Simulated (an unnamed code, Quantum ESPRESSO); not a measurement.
# 2H-YI2, 1 layer: response to a perpendicular field, part 3 of 6

How does 2H-YI2, 1 layer respond to a gate-like field without added charge?

Quantum ESPRESSO 7.5; plane-wave DFT, PBE, GBRV ultrasoft pseudopotentials; geometry and cross-check by the unnamed code with PAW datasets.

So far. Step 3 (Ground state: no field): The run needed 10 iterations to bring the estimated error under 1e-09 Ry. Step 4 (Potential by pp.x): The vacuum is flat to 0.1 meV/Å, so its level is well defined. Inside the slab the curve depends on the local part of the pseudopotentials; only the vacuum level has a meaning of its own.

## Step 5: Band structure: no field

The density is frozen and the levels are solved along a path.

File f0.bands.in:

```
&control
  prefix = 'f0.bands'
  outdir = './out'
  pseudo_dir = './pseudo'
  calculation = 'bands'
  tefield = .true.
  dipfield = .true.
/
&system
  ibrav = 0
  nat = 3
  ntyp = 2
  ecutwfc = 40
  ecutrho = 200
  occupations = 'smearing'
  smearing = 'fd'
  degauss = 0.004
  edir = 3
  emaxpos = 0.97
  eopreg = 0.04
  eamp = 0.0
  nbnd = 18
/
&electrons
  conv_thr = 1e-07
  mixing_beta = 0.4
  electron_maxstep = 120
  mixing_mode = 'local-TF'
/
ATOMIC_SPECIES
  I   126.9045  i_pbe_v1.uspp.F.UPF
  Y   88.9058  y_pbe_v1.4.uspp.F.UPF
CELL_PARAMETERS angstrom
  4.12499279485760 -0.00000000000000 -0.00000000000000
  -2.06249639742880 3.57234855077445 0.00000000000000
  -0.00000000000000 -0.00000000000000 21.17745602050000
ATOMIC_POSITIONS crystal
  I   0.333333333333 0.666666666667 0.406358414480
  Y   0.000000000000 -0.000000000000 0.500000007619
  I   0.333333333333 0.666666666667 0.593641577900
K_POINTS crystal_b
4
  0.0000000000 0.0000000000 0.0000000000 14
  0.5000000000 0.0000000000 0.0000000000 14
  0.3333333333 0.3333333333 0.0000000000 14
  0.0000000000 0.0000000000 0.0000000000 1
```

On the command line:

```
$ cp -r out/f0.save out/f0.bands.save
$ cp out/f0.xml out/f0.bands.xml
$ OMP_NUM_THREADS=1 mpirun -n 4 pw.x -nk 4 -in f0.bands.in > f0.bands.out
```

What it wrote:

```text
[banner, memory and clock lines left out]
Program PWSCF v.7.5 starts

          URL

     Presently no symmetry can be used with electric field

     Atomic positions and unit cell read from directory:
     ./out/f0.bands.save/

     G-vector sticks info

     bravais-lattice index     =            0
     lattice parameter (alat)  =       7.7951  a.u.
     unit-cell volume          =    2105.9469 (a.u.)^3
     number of atoms/cell      =            3
     number of atomic types    =            2
     number of electrons       =        25.00
     number of Kohn-Sham states=           18
     kinetic-energy cutoff     =      40.0000  Ry
     charge density cutoff     =     200.0000  Ry
     Exchange-correlation=  SLA  PW   PBX  PBC
                           (   1   4   3   4   0   0   0)

     celldm(1)=   7.795107  celldm(2)=   0.000000  celldm(3)=   0.000000
     celldm(4)=   0.000000  celldm(5)=   0.000000  celldm(6)=   0.000000

     crystal axes: (cart. coord. in units of alat)
               a(1) = (   1.000000  -0.000000  -0.000000 )
               a(2) = (  -0.500000   0.866025   0.000000 )
               a(3) = (  -0.000000  -0.000000   5.133938 )

     reciprocal axes: (cart. coord. in units 2 pi/alat)
               b(1) = (  1.000000  0.577350  0.000000 )
               b(2) = (  0.000000  1.154701  0.000000 )
               b(3) = (  0.000000  0.000000  0.194782 )

     PseudoPot. # 1 for I  read from file:
     ./pseudo/i_pbe_v1.uspp.F.UPF
     Pseudo is Ultrasoft + core correction, Zval =  7.0
     Generated by new atomic code, or converted to UPF format
     Using radial grid of  893 points,  6 beta functions with:
                l(1) =   0
                l(2) =   0
                l(3) =   1
                l(4) =   1
                l(5) =   2
                l(6) =   2
     Q(r) pseudized with  8 coefficients,  rinner =    1.500   1.500   1.500
                                                       1.500   1.500

     PseudoPot. # 2 for Y  read from file:
     ./pseudo/y_pbe_v1.4.uspp.F.UPF
     Pseudo is Ultrasoft + core correction, Zval = 11.0
     Generated by new atomic code, or converted to UPF format
     Using radial grid of  885 points,  6 beta functions with:
                l(1) =   0
                l(2) =   0
                l(3) =   1
                l(4) =   1
                l(5) =   2
                l(6) =   2
     Q(r) pseudized with  8 coefficients,  rinner =    1.200   1.200   1.200
                                                       1.200   1.200

     atomic species   valence    mass     pseudopotential
     I                 7.00   126.90450     I ( 1.00)
     Y                11.00    88.90580     Y ( 1.00)

     No symmetry found

   Cartesian axes

     site n.     atom                  positions (alat units)
         1        I      tau(   1) = (  -0.0000000   0.5773503   2.0862188  )
         2        Y      tau(   2) = (   0.0000000  -0.0000000   2.5669689  )
         3        I      tau(   3) = (  -0.0000000   0.5773503   3.0477189  )

     number of k points=    43  Fermi-Dirac smearing, width (Ry)=  0.0040
                       cart. coord. in units 2pi/alat
        k(    1) = (   0.0000000   0.0000000   0.0000000), wk =   0.0465116
        k(    2) = (   0.0357143   0.0206197   0.0000000), wk =   0.0465116
        k(    3) = (   0.0714286   0.0412393   0.0000000), wk =   0.0465116
        k(    4) = (   0.1071429   0.0618590   0.0000000), wk =   0.0465116
        k(    5) = (   0.1428571   0.0824786   0.0000000), wk =   0.0465116
        k(    6) = (   0.1785714   0.1030983   0.0000000), wk =   0.0465116
        k(    7) = (   0.2142857   0.1237179   0.0000000), wk =   0.0465116
        k(    8) = (   0.2500000   0.1443376   0.0000000), wk =   0.0465116
        k(    9) = (   0.2857143   0.1649572   0.0000000), wk =   0.0465116
        k(   10) = (   0.3214286   0.1855769   0.0000000), wk =   0.0465116
        k(   11) = (   0.3571429   0.2061965   0.0000000), wk =   0.0465116
        k(   12) = (   0.3928571   0.2268162   0.0000000), wk =   0.0465116
        k(   13) = (   0.4285714   0.2474358   0.0000000), wk =   0.0465116
        k(   14) = (   0.4642857   0.2680555   0.0000000), wk =   0.0465116
        k(   15) = (   0.5000000   0.2886751   0.0000000), wk =   0.0465116
        k(   16) = (   0.4880952   0.3092948   0.0000000), wk =   0.0465116
        k(   17) = (   0.4761905   0.3299144   0.0000000), wk =   0.0465116
        k(   18) = (   0.4642857   0.3505341   0.0000000), wk =   0.0465116
        k(   19) = (   0.4523810   0.3711537   0.0000000), wk =   0.0465116
        k(   20) = (   0.4404762   0.3917734   0.0000000), wk =   0.0465116
        k(   21) = (   0.4285714   0.4123930   0.0000000), wk =   0.0465116
        k(   22) = (   0.4166667   0.4330127   0.0000000), wk =   0.0465116
        k(   23) = (   0.4047619   0.4536324   0.0000000), wk =   0.0465116
        k(   24) = (   0.3928571   0.4742520   0.0000000), wk =   0.0465116
        k(   25) = (   0.3809524   0.4948717   0.0000000), wk =   0.0465116
        k(   26) = (   0.3690476   0.5154913   0.0000000), wk =   0.0465116
        k(   27) = (   0.3571429   0.5361110   0.0000000), wk =   0.0465116
        k(   28) = (   0.3452381   0.5567306   0.0000000), wk =   0.0465116
        k(   29) = (   0.3333333   0.5773503   0.0000000), wk =   0.0465116
        k(   30) = (   0.3095238   0.5361110   0.0000000), wk =   0.0465116
        k(   31) = (   0.2857143   0.4948717   0.0000000), wk =   0.0465116
        k(   32) = (   0.2619048   0.4536324   0.0000000), wk =   0.0465116
        k(   33) = (   0.2380952   0.4123930   0.0000000), wk =   0.0465116
        k(   34) = (   0.2142857   0.3711537   0.0000000), wk =   0.0465116
        k(   35) = (   0.1904762   0.3299144   0.0000000), wk =   0.0465116
        k(   36) = (   0.1666667   0.2886751   0.0000000), wk =   0.0465116
        k(   37) = (   0.1428571   0.2474358   0.0000000), wk =   0.0465116
        k(   38) = (   0.1190476   0.2061965   0.0000000), wk =   0.0465116
        k(   39) = (   0.0952381   0.1649572   0.0000000), wk =   0.0465116
        k(   40) = (   0.0714286   0.1237179   0.0000000), wk =   0.0465116
        k(   41) = (   0.0476190   0.0824786   0.0000000), wk =   0.0465116
        k(   42) = (   0.0238095   0.0412393   0.0000000), wk =   0.0465116
        k(   43) = (   0.0000000   0.0000000   0.0000000), wk =   0.0465116

     Dense  grid:   100819 G-vectors     FFT dimensions: (  36,  36, 192)

     Smooth grid:    72065 G-vectors     FFT dimensions: (  32,  32, 162)

     Check: negative core charge=   -0.000002

     The potential is recalculated from file :
[...]
2.8150   3.4115

          k = 0.3214 0.1856 0.0000 (  8996 PWs)   bands (ev):

   -43.5024 -23.5598 -23.5407 -23.4628 -13.8514 -13.6669  -4.9712  -4.6774
    -4.4177  -3.3336  -3.3329  -3.1001  -0.0405   2.1099   2.2479   2.4312
     2.9080   3.4892

          k = 0.3571 0.2062 0.0000 (  8992 PWs)   bands (ev):

   -43.5017 -23.5559 -23.5535 -23.4655 -13.7967 -13.6420  -5.1236  -4.6294
    -4.5862  -3.4021  -3.3347  -3.1196  -0.1057   2.2632   2.3084   2.5851
     2.9834   3.5059

          k = 0.3929 0.2268 0.0000 (  8992 PWs)   bands (ev):

   -43.5011 -23.5642 -23.5527 -23.4679 -13.7502 -13.6209  -5.2665  -4.7237
    -4.5686  -3.4581  -3.3337  -3.1364  -0.1493   2.3574   2.4126   2.7340
     3.0409   3.4739

          k = 0.4286 0.2474 0.0000 (  9004 PWs)   bands (ev):

   -43.5007 -23.5722 -23.5503 -23.4696 -13.7147 -13.6047  -5.3751  -4.8252
    -4.5192  -3.4993  -3.3320  -3.1493  -0.1746   2.3924   2.5441   2.8617
     3.0808   3.4129

          k = 0.4643 0.2681 0.0000 (  9002 PWs)   bands (ev):

   -43.5004 -23.5771 -23.5488 -23.4707 -13.6924 -13.5946  -5.4423  -4.8875
    -4.4880  -3.5244  -3.3306  -3.1574  -0.1868   2.4129   2.6396   2.9494
     3.1043   3.3518

          k = 0.5000 0.2887 0.0000 (  9014 PWs)   bands (ev):

   -43.5003 -23.5788 -23.5483 -23.4710 -13.6848 -13.5912  -5.4650  -4.9085
    -4.4773  -3.5328  -3.3301  -3.1601  -0.1902   2.4196   2.6760   2.9809
     3.1120   3.3253

          k = 0.4881 0.3093 0.0000 (  9006 PWs)   bands (ev):

   -43.5003 -23.5786 -23.5482 -23.4715 -13.6840 -13.5908  -5.4607  -4.9069
    -4.4764  -3.5414  -3.3295  -3.1760  -0.1800   2.4322   2.6793   2.9769
     3.0998   3.3249

          k = 0.4762 0.3299 0.0000 (  9008 PWs)   bands (ev):

   -43.5002 -23.5779 -23.5481 -23.4729 -13.6817 -13.5896  -5.4479  -4.9023
    -4.4739  -3.5663  -3.3281  -3.2225  -0.1503   2.4692   2.6856   2.9691
     3.0654   3.3235

          k = 0.4643 0.3505 0.0000 (  9014 PWs)   bands (ev):

   -43.5002 -23.5768 -23.5478 -23.4752 -13.6780 -13.5877  -5.4268  -4.8947
    -4.4697  -3.6051  -3.3271  -3.2964  -0.1032   2.5286   2.6840   2.9675
     3.0152   3.3220

          k = 0.4524 0.3712 0.0000 (  9020 PWs)   bands (ev):

   -43.5001 -23.5752 -23.5475 -23.4783 -13.6730 -13.5852  -5.3974  -4.8844
    -4.4642  -3.6551  -3.3930  -3.3269  -0.0417   2.6067   2.6628   2.9566
     2.9803   3.3247

          k = 0.4405 0.3918 0.0000 (  9016 PWs)   bands (ev):

   -43.5000 -23.5733 -23.5470 -23.4821 -13.6668 -13.5821  -5.3601  -4.8719
    -4.4575  -3.7135  -3.5070  -3.3280   0.0310   2.6193   2.6968   2.8985
     3.0018   3.3405

          k = 0.4286 0.4124 0.0000 (  9018 PWs)   bands (ev):

   -43.5000 -23.5709 -23.5465 -23.4866 -13.6598 -13.5785  -5.3153  -4.8574
    -4.4498  -3.7773  -3.6332  -3.3302   0.1118   2.5580   2.7695   2.8700
     3.0183   3.3790

          k = 0.4167 0.4330 0.0000 (  9034 PWs)   bands (ev):

   -43.4999 -23.5683 -23.5460 -23.4915 -13.6522 -13.5747  -5.2634  -4.8419
    -4.4416  -3.8433  -3.7667  -3.3334   0.1979   2.4845   2.7493   2.9442
     3.0228   3.4425

          k = 0.4048 0.4536 0.0000 (  9034 PWs)   bands (ev):

   -43.4998 -23.5653 -23.5454 -23.4968 -13.6444 -13.5708  -5.2050  -4.8259
    -4.4333  -3.9085  -3.9030  -3.3372   0.2865   2.4032   2.7034   3.0188
     3.0506   3.5244

          k = 0.3929 0.4743 0.0000 (  9036 PWs)   bands (ev):

   -43.4996 -23.5622 -23.5449 -23.5022 -13.6367 -13.5669  -5.1412  -4.8106
    -4.4252  -4.0379  -3.9698  -3.3413   0.3746   2.3185   2.6610   3.0119
     3.1552   3.6157

          k = 0.3810 0.4949 0.0000 (  9040 PWs)   bands (ev):

   -43.4996 -23.5590 -23.5444 -23.5075 -13.6294 -13.5633  -5.0732  -4.7971
    -4.4179  -4.1673  -4.0242  -3.3454   0.4584   2.2358   2.6259   3.0061
     3.2492   3.7094

          k = 0.3690 0.5155 0.0000 (  9028 PWs)   bands (ev):

   -43.4995 -23.5559 -23.5440 -23.5124 -13.6231 -13.5602  -5.0035  -4.7863
    -4.4124  -4.2862  -4.0688  -3.3492   0.5331   2.1613   2.5990   3.0030
     3.3266   3.7989

          k = 0.3571 0.5361 0.0000 (  9022 PWs)   bands (ev):

   -43.4994 -23.5533 -23.5436 -23.5165 -13.6181 -13.5577  -4.9370  -4.7792
    -4.4159  -4.3813  -4.1016  -3.3523   0.5928   2.1020   2.5806   3.0024
     3.3834   3.8766

          k = 0.3452 0.5567 0.0000 (  9022 PWs)   bands (ev):

   -43.4994 -23.5514 -23.5434 -23.5193 -13.6148 -13.5561  -4.8839  -4.7757
    -4.4712  -4.3986  -4.1212  -3.3544   0.6316   2.0643   2.5702   3.0032
     3.4173   3.9310

          k = 0.3333 0.5774 0.0000 (  9036 PWs)   bands (ev):

   -43.4994 -23.5508 -23.5433 -23.5203 -13.6136 -13.5556  -4.8626  -4.7749
    -4.4989  -4.3988  -4.1275  -3.3551   0.6448   2.0518   2.5669   3.0037
     3.4283   3.9496

          k = 0.3095 0.5361 0.0000 (  9044 PWs)   bands (ev):

   -43.4994 -23.5527 -23.5437 -23.5169 -13.6190 -13.5582  -4.9226  -4.7736
    -4.4342  -4.3773  -4.1053  -3.3517   0.5970   2.0884   2.5768   3.0017
     3.3904   3.9175

          k = 0.2857 0.4949 0.0000 (  9038 PWs)   bands (ev):

   -43.4996 -23.5554 -23.5449 -23.5093 -13.6365 -13.5665  -5.0018  -4.7572
    -4.4440  -4.2107  -4.0486  -3.3403   0.4856   2.1339   2.5953   3.0109
     3.2992   3.9126

          k = 0.2619 0.4536 0.0000 (  9032 PWs)   bands (ev):

   -43.5000 -23.5557 -23.5469 -23.5004 -13.6675 -13.5811  -5.0364  -4.7106
    -4.4865  -4.0094  -3.9706  -3.3205   0.3602   2.1067   2.5995   3.0431
     3.1907   3.9635

          k = 0.2381 0.4124 0.0000 (  9016 PWs)   bands (ev):

   -43.5006 -23.5526 -23.5500 -23.4912 -13.7117 -13.6018  -5.0130  -4.6255
    -4.5490  -3.8797  -3.8062  -3.2926   0.2543   2.0112   2.5636   3.0334
     3.0945   4.0524

          k = 0.2143 0.3712 0.0000 (  9020 PWs)   bands (ev):

   -43.5013 -23.5538 -23.5457 -23.4822 -13.7678 -13.6278  -4.9314  -4.6277
    -4.4997  -3.7811  -3.6134  -3.2572   0.1855   1.8931   2.4792   2.9175
     3.0165   4.1236

          k = 0.1905 0.3299 0.0000 (  8988 PWs)   bands (ev):

   -43.5022 -23.5584 -23.5353 -23.4739 -13.8331 -13.6579  -4.8208  -4.6927
    -4.3353  -3.6786  -3.4402  -3.2144   0.1621   1.7846   2.3651   2.7165
     2.9365   3.9446

          k = 0.1667 0.2887 0.0000 (  8978 PWs)   bands (ev):

   -43.5031 -23.5635 -23.5219 -23.4664 -13.9040 -13.6905  -4.8649  -4.5606
    -4.1396  -3.5760  -3.2940  -3.1625   0.1847   1.7001   2.2456   2.4855
     2.8351   3.6801

          k = 0.1429 0.2474 0.0000 (  8970 PWs)   bands (ev):

   -43.5041 -23.5688 -23.5067 -23.4598 -13.9765 -13.7237  -4.9733  -4.3239
    -3.9269  -3.4744  -3.1790  -3.0981   0.2473   1.6441   2.1382   2.2661
     2.7091   3.3871

          k = 0.1190 0.2062 0.0000 (  8946 PWs)   bands (ev):

   -43.5051 -23.5740 -23.4907 -23.4543 -14.0463 -13.7556  -5.0841  -4.0491
    -3.7254  -3.3635  -3.0956  -3.0196   0.3371   1.6166   2.0549   2.0827
     2.5662   3.0607

          k = 0.0952 0.1650 0.0000 (  8976 PWs)   bands (ev):

   -43.5060 -23.5788 -23.4752 -23.4497 -14.1096 -13.7844  -5.1865  -3.7563
    -3.5801  -3.2151  -3.0402  -2.9314   0.4339   1.6171   1.9468   2.0041
     2.4196   2.7039

          k = 0.0714 0.1237 0.0000 (  8985 PWs)   bands (ev):

   -43.5067 -23.5829 -23.4616 -23.4462 -14.1627 -13.8086  -5.2735  -3.5041
    -3.4689  -3.0322  -3.0069  -2.8437   0.5157   1.6473   1.8590   1.9911
     2.2839   2.3437

          k = 0.0476 0.0825 0.0000 (  8975 PWs)   bands (ev):

   -43.5073 -23.5860 -23.4509 -23.4437 -14.2028 -13.8268  -5.3395  -3.4684
    -3.2181  -2.9890  -2.8618  -2.7691   0.5685   1.7013   1.8095   2.0140
     2.0265   2.1737

          k = 0.0238 0.0412 0.0000 (  8995 PWs)   bands (ev):

   -43.5077 -23.5880 -23.4440 -23.4422 -14.2277 -13.8381  -5.3808  -3.4523
    -3.0424  -2.9808  -2.7435  -2.7190   0.5936   1.7560   1.7846   1.8064
     2.0547   2.1016

          k = 0.0000 0.0000 0.0000 (  8967 PWs)   bands (ev):

   -43.5078 -23.5886 -23.4417 -23.4417 -14.2362 -13.8419  -5.3948  -3.4477
    -2.9785  -2.9785  -2.7013  -2.7013   0.6004   1.7246   1.7795   1.7795
     2.0765   2.0765

     XML data file, pseudopotentials, collected wavefunctions

[key lines of the parts left out:]
Dipole field          0.0000 Ry au,
```

Band numbers count within the set of bands kept for display. Electronic bands along the path, in eV, zero at the Fermi level; # counts the bands kept:

```
  point     #3     #4     #5     #6     #7    #8    #9   #10
      Γ  -3.15  -3.15  -2.88  -2.88   0.43  1.55  1.60  1.60
halfway  -4.19  -3.49  -3.34  -3.23  -0.02  1.66  1.94  1.98
      M  -4.65  -3.71  -3.50  -3.33  -0.36  2.24  2.50  2.81
halfway  -4.62  -4.02  -3.94  -3.51   0.02  2.31  2.57  2.77
      K  -4.67  -4.57  -4.30  -3.53   0.47  1.88  2.39  2.83
halfway  -4.31  -3.75  -3.47  -3.34   0.01  1.53  2.07  2.31
      Γ  -3.15  -3.15  -2.88  -2.88   0.43  1.55  1.60  1.60
```

## Step 6: Self-consistent run: field 0.1 V/Å

eamp is the field in Hartree atomic units (1 a.u. = 51.42 V/Å). With dipfield on, it is the field in the vacuum beside an isolated sheet. The run starts from the density of the one before.

File f1.in:

```
&control
  prefix = 'f1'
  outdir = './out'
  pseudo_dir = './pseudo'
  calculation = 'scf'
  tprnfor = .true.
  tefield = .true.
  dipfield = .true.
/
&system
  ibrav = 0
  nat = 3
  ntyp = 2
  ecutwfc = 40
  ecutrho = 200
  occupations = 'smearing'
  smearing = 'fd'
  degauss = 0.004
  edir = 3
  emaxpos = 0.97
  eopreg = 0.04
  eamp = 0.00194469
/
&electrons
  conv_thr = 1e-09
  mixing_beta = 0.4
  electron_maxstep = 120
  mixing_mode = 'plain'
  startingpot = 'file'
/
ATOMIC_SPECIES
  I   126.9045  i_pbe_v1.uspp.F.UPF
  Y   88.9058  y_pbe_v1.4.uspp.F.UPF
CELL_PARAMETERS angstrom
  4.12499279485760 -0.00000000000000 -0.00000000000000
  -2.06249639742880 3.57234855077445 0.00000000000000
  -0.00000000000000 -0.00000000000000 21.17745602050000
ATOMIC_POSITIONS crystal
  I   0.333333333333 0.666666666667 0.406358414480
  Y   0.000000000000 -0.000000000000 0.500000007619
  I   0.333333333333 0.666666666667 0.593641577900
K_POINTS automatic
  6 6 1 0 0 0
```

On the command line:

```
$ cp -r out/f0.save out/f1.save
$ OMP_NUM_THREADS=1 mpirun -n 4 pw.x -nk 2 -in f1.in > f1.out
```

What it wrote:

```text
[banner, memory and clock lines left out]
Program PWSCF v.7.5 starts
[...]
number of electrons       =        25.00
     number of Kohn-Sham states=           17
     kinetic-energy cutoff     =      40.0000  Ry
     charge density cutoff     =     200.0000  Ry
[...]
number of k points=    20  Fermi-Dirac smearing, width (Ry)=  0.0040
[...]
Dense  grid:   100819 G-vectors     FFT dimensions: (  36,  36, 192)
[...]
The initial density is read from file :
[...]
negative rho (up, down):  2.662E-04 0.000E+00
[...]
Starting wfcs are   21 randomized atomic wfcs
[...]
negative rho (up, down):  2.659E-04 0.000E+00
[...]
estimated scf accuracy    <       0.00538563 Ry
[...]
negative rho (up, down):  2.660E-04 0.000E+00
[...]
estimated scf accuracy    <       0.01180305 Ry
[...]
negative rho (up, down):  2.660E-04 0.000E+00
[...]
estimated scf accuracy    <       0.00003458 Ry
[...]
negative rho (up, down):  2.660E-04 0.000E+00
[...]
estimated scf accuracy    <       0.00004626 Ry
[...]
negative rho (up, down):  2.660E-04 0.000E+00
[...]
estimated scf accuracy    <       0.00000801 Ry
[...]
negative rho (up, down):  2.660E-04 0.000E+00
[...]
estimated scf accuracy    <       0.00000024 Ry
[...]
negative rho (up, down):  2.660E-04 0.000E+00
[...]
estimated scf accuracy    <       0.00000012 Ry
[...]
negative rho (up, down):  2.660E-04 0.000E+00
[...]
estimated scf accuracy    <          1.4E-09 Ry
[...]
negative rho (up, down):  2.660E-04 0.000E+00
[...]
estimated scf accuracy    <          1.5E-09 Ry
[...]
negative rho (up, down):  2.660E-04 0.000E+00
[...]
Computed dipole along edir(3) :
        Dipole                0.0910 Ry au,          0.2314 Debye
        Dipole field          0.0005 Ry au,
        E field amplitude [Ha a.u.]:  1.9447E-03
        Potential amp.        0.1077 Ry
        Total length         38.4188 bohr
[...]
the Fermi energy is     0.1895 ev
!    total energy              =    -224.39790638 Ry
     estimated scf accuracy    <          5.3E-10 Ry
     smearing contrib. (-TS)   =      -0.00295011 Ry
     internal energy E=F+TS    =    -224.39495627 Ry
[...]
one-electron contribution =    -564.34543312 Ry
     hartree contribution      =     284.32003647 Ry
     xc contribution           =    -124.26547468 Ry
     ewald contribution        =     179.89621971 Ry
     electric field correction =      -0.00030465 Ry
     convergence has been achieved in  10 iterations
     negative rho (up, down):  2.660E-04 0.000E+00
[...]
Total force =     0.001268     Total SCF correction =     0.000106
[...]
```

This step gave:

- free energy: -3053.0891 eV
- energy at zero smearing: -3053.0690 eV
- Fermi energy: 0.1895 eV
- dipole along the normal: 0.04818 e·Å

The dipole goes from 0.0000 to 0.0482 e Å, 0.4816 e Å per V/Å.

## Step 7: Potential by pp.x

File f1.pot.in:

```
&inputpp
  prefix = 'f1'
  outdir = './out'
  filplot = 'f1.pot.dat'
  plot_num = 11
/
```

On the command line:

```
$ OMP_NUM_THREADS=1 mpirun -n 4 pp.x -in f1.pot.in > f1.pot.out
```

This step gave:

- slope of the potential above: 0.1000 eV/Å
- upper vacuum line continued to the top atoms, over the Fermi level: 3.554 eV
- slope of the potential below: 0.09997 eV/Å
- lower vacuum line continued to the bottom atoms, over the Fermi level: 3.749 eV

The slope in the vacuum is 0.100 eV/Å for an applied 0.10 V/Å, as it should be.

(Continued in part 4 of 6.)

[Logs are printed without paths, hosts, clocks, repeated set-up lines and the standing remarks that a program may print on its own settings, such as how far it seeks lower states.]

[Hosts, paths, dates, database ids (printed as entryN), source tags and the programs' standing remarks are cut or masked in the printed files.]

[Maps of the electrostatic potential energy from the unnamed code leave out the sawtooth potential of an applied field or a dipole correction, so their vacuum need not be flat; planar profiles and work functions include it.]
